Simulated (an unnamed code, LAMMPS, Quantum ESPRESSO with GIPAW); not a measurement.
# Si5Al2Ca4O11N4: from melt to NMR spectrum, part 3 of 3

LAMMPS, the unnamed code and Quantum ESPRESSO with GIPAW; PBE.

So far. Step 3 (Field gradients): The largest coupling is 11.4 MHz, on Al7 (Al[4]).

### Step 6. NMR parameters atom by atom

A spectrum shows classes of sites and no single atoms, so each atom is labelled by its neighbours.

The shieldings hold no macroscopic shape term. Neighbours count within bond cut-offs, each next neighbour once, also across a shared edge; Qn counts bridges to any network cation, and angles are those at anions between two network cations; modifiers count anions within a fixed reach (Li 2.6, Na and Ca 3.0, Sr 3.2, Ba 3.4, K 3.45 Å to O), and bonds to H stay out of an anion's mean; (×n) marks like atoms. Qn is a tetrahedron with n bridging anions; a number in brackets is a coordination number. C_Q is for 27Al, 17O, 14N and 43Ca.

```
atom       surroundings                                         further  mean bond (Å)  bridge angle (°)  σ_iso (ppm)  span (ppm)  C_Q (MHz)   η_Q
 Si1             SiN2O2        next 2 Al, 2 Si (an anion bridges three)          1.717                 -        391.2       110.3          -     -
 Si2              SiNO3                                 next 1 Al, 2 Si          1.678               137        400.3       153.4          -     -
 Si3             SiN2O2        next 2 Al, 3 Si (an anion bridges three)          1.692               133        377.6        46.4          -     -
 Si4             SiN2O2        next 1 Al, 4 Si (an anion bridges three)          1.694               127        387.9        82.6          -     -
 Si5              SiNO3        next 2 Al, 3 Si (an anion bridges three)          1.670               137        398.9        52.5          -     -
 Al6              Al[4]   NO3; next 1 Al, 3 Si (an anion bridges three)          1.812               141        475.5        72.7      -9.11  0.71
 Al7              Al[4]  N2O2; next 1 Al, 5 Si (an anion bridges three)          1.827               131        469.4        91.9     -11.38  0.51
 Ca8              Ca[5]                                              O5          2.373                 -         1069          87       4.23  0.88
 Ca9              Ca[6]                                            N2O4          2.529                 -         1083          88       4.38  0.97
Ca10              Ca[6]                                             NO5          2.475                 -         1029         125       2.35  0.86
Ca11              Ca[5]                                             NO4          2.343                 -          997         275       8.25  0.24
 O12   bridging Si-O-Si                                       near 2 Ca          1.718               128        140.4        26.9      -4.63  0.58
 O13   bridging Al-O-Si                                       near 1 Ca          1.726               112        133.0        94.8      -3.24  0.89
 O14   bridging Al-O-Si                                       near 1 Ca          1.719               133        156.2        26.3      -3.79  0.78
 O15   bridging Al-O-Si                                       near 2 Ca          1.736               150        125.0        67.7      -3.74  0.38
 O16  non-bridging Si-O                                       near 1 Ca          1.624                 -         63.5       180.4      -3.76  0.35
 O17  non-bridging Si-O                                       near 2 Ca          1.623                 -         72.5       112.9      -3.77  0.47
 O18  non-bridging Si-O                                       near 2 Ca          1.677                 -         43.9       164.1      -3.71  0.34
 O19  non-bridging Si-O                                       near 3 Ca          1.656                 -         45.7       138.4      -2.73  0.68
 O20   bridging Si-O-Si                                               -          1.678               135        160.7        28.6      -5.69  0.33
 O21  non-bridging Al-O                                       near 3 Ca          1.766                 -         33.0       132.9      -1.89  0.81
 O22   bridging Al-O-Si                                       near 1 Ca          1.743               149        156.1        46.8      -4.44  0.47
 N23    N on 3 (AlAlSi)                                       near 1 Ca          1.810                 -        150.1        11.5      -1.21  0.86
 N24    N on 3 (AlSiSi)                                       near 1 Ca          1.766                 -        142.0        25.9      -1.40  0.85
 N25    N on 3 (SiSiSi)                                       near 1 Ca          1.769                 -        131.8        14.4      -1.78  0.18
 N26   bridging Si-N-Si                                       near 1 Ca          1.670               133        125.0        19.0       1.70  0.30
```

Gathered by surroundings (P_Q = |C_Q| (1 + η²/3)^½):

```
nucleus       surroundings  atoms  scale  mean (ppm)     range (ppm)  mean P_Q (MHz)
   29Si             SiN2O2      3  σ_iso       385.6  377.6 to 391.2               -
   29Si              SiNO3      2  σ_iso       399.6  398.9 to 400.3               -
   27Al              Al[4]      2  σ_iso       472.5  469.4 to 475.5           10.86
    17O  non-bridging Al-O      1  σ_iso        33.0               -            2.09
    17O  non-bridging Si-O      4  σ_iso        56.4    43.9 to 72.5            3.61
    17O   bridging Al-O-Si      4  σ_iso       142.6  125.0 to 156.2            4.06
    17O   bridging Si-O-Si      2  σ_iso       150.6  140.4 to 160.7            5.33
    15N   bridging Si-N-Si      1  σ_iso       125.0               -               -
    15N    N on 3 (SiSiSi)      1  σ_iso       131.8               -               -
    15N    N on 3 (AlSiSi)      1  σ_iso       142.0               -               -
    15N    N on 3 (AlAlSi)      1  σ_iso       150.1               -               -
   43Ca              Ca[5]      2  σ_iso        1033     997 to 1069            6.54
   43Ca              Ca[6]      2  σ_iso        1056    1029 to 1083            3.82
```

### Step 7. What came out

```json
{"non-bridging anions per network cation": "0.71", "29Si, SiN2O2": "3 atoms, mean σ_iso 385.6 ppm", "29Si, SiNO3": "2 atoms, mean σ_iso 399.6 ppm", "27Al, Al with 4 neighbours": "2 atoms, mean σ_iso 472.5 ppm, mean P_Q 10.86 MHz", "17O, non-bridging Al-O": "1 atom, mean σ_iso 33.0 ppm, mean P_Q 2.09 MHz", "17O, non-bridging Si-O": "4 atoms, mean σ_iso 56.4 ppm, mean P_Q 3.61 MHz", "17O, bridging Al-O-Si": "4 atoms, mean σ_iso 142.6 ppm, mean P_Q 4.06 MHz", "17O, bridging Si-O-Si": "2 atoms, mean σ_iso 150.6 ppm, mean P_Q 5.33 MHz", "15N, bridging Si-N-Si": "1 atom, mean σ_iso 125.0 ppm", "15N, N on 3 (SiSiSi)": "1 atom, mean σ_iso 131.8 ppm", "15N, N on 3 (AlSiSi)": "1 atom, mean σ_iso 142.0 ppm", "15N, N on 3 (AlAlSi)": "1 atom, mean σ_iso 150.1 ppm", "43Ca, Ca with 5 neighbours": "2 atoms, mean σ_iso 1033 ppm, mean P_Q 6.54 MHz", "43Ca, Ca with 6 neighbours": "2 atoms, mean σ_iso 1056 ppm, mean P_Q 3.82 MHz"}
```

**Reading.** The 26 atoms fall into 13 classes of surroundings; 29Si covers σ_iso 377.6 to 400.3 ppm over SiN2O2 and SiNO3. Non-bridging oxygens have smaller couplings than bridging ones (mean P_Q 3.3 against 4.5 MHz), as their bonds to the modifiers are more ionic. Al-O-Si bridges have a mean P_Q of 4.1 MHz and Si-O-Si bridges 5.3 MHz, the drop that parts them in ¹⁷O MQMAS. The cell grew by 0.3 % in volume. The shares of structural units belong to this one small cell, cooled at 100 K/ps, and are not those of a real glass; strain and the lack of motion tend to raise C_Q of tetrahedral and modifier sites. Non-bridging oxygen on aluminium is rare in real glasses unless modifiers are in large excess, and a fast quench makes more of it. In tests on four oxide crystals this set-up gave field gradients 4 to 9 % above those of a second PAW code at oxygen, and 6 % below at Al in corundum. Semilocal functionals place the empty d states of Ca too low, which deshields neighbouring O and F too much. The k mesh (2×2×2, shifted) is coarse and was not converged for this cell.

Measured cost of this study's runs, whether or not they are used above (Ca4Al2Si5N4O11, 26 atoms), on shared hosts:

| program | run | level | k-mesh | cutoff | hardware | wall time |
| --- | --- | --- | --- | --- | --- | --- |
| unnamed code | cell relaxation | PBE | 2×2×2 | 420 eV | 4 threads of Intel Xeon at 2.30GHz | 95 s |
| unnamed code | SCF and fields at the nuclei | PBE | 2×2×2 | 420 eV | 2 threads of Intel Xeon at 2.30GHz | 12 s |

Each time is that of one step. Some steps read the files of earlier runs, which need not all be listed here.

[Banner, clock, file and message-heading lines were taken out of the pw.x and gipaw.x logs.]

[Logs are printed without paths, hosts, clocks, repeated set-up lines and the standing remarks that a program may print on its own settings, such as how far it seeks lower states.]

[Hosts, paths, dates, database ids (printed as entryN), source tags and the programs' standing remarks are cut or masked in the printed files.]

[Where a shifted k mesh is named, it is that of the shielding runs; field gradients and relaxations by the unnamed code can have run on the unshifted mesh.]

[This study's Quantum ESPRESSO runs used a patched development version (8.0dev).]
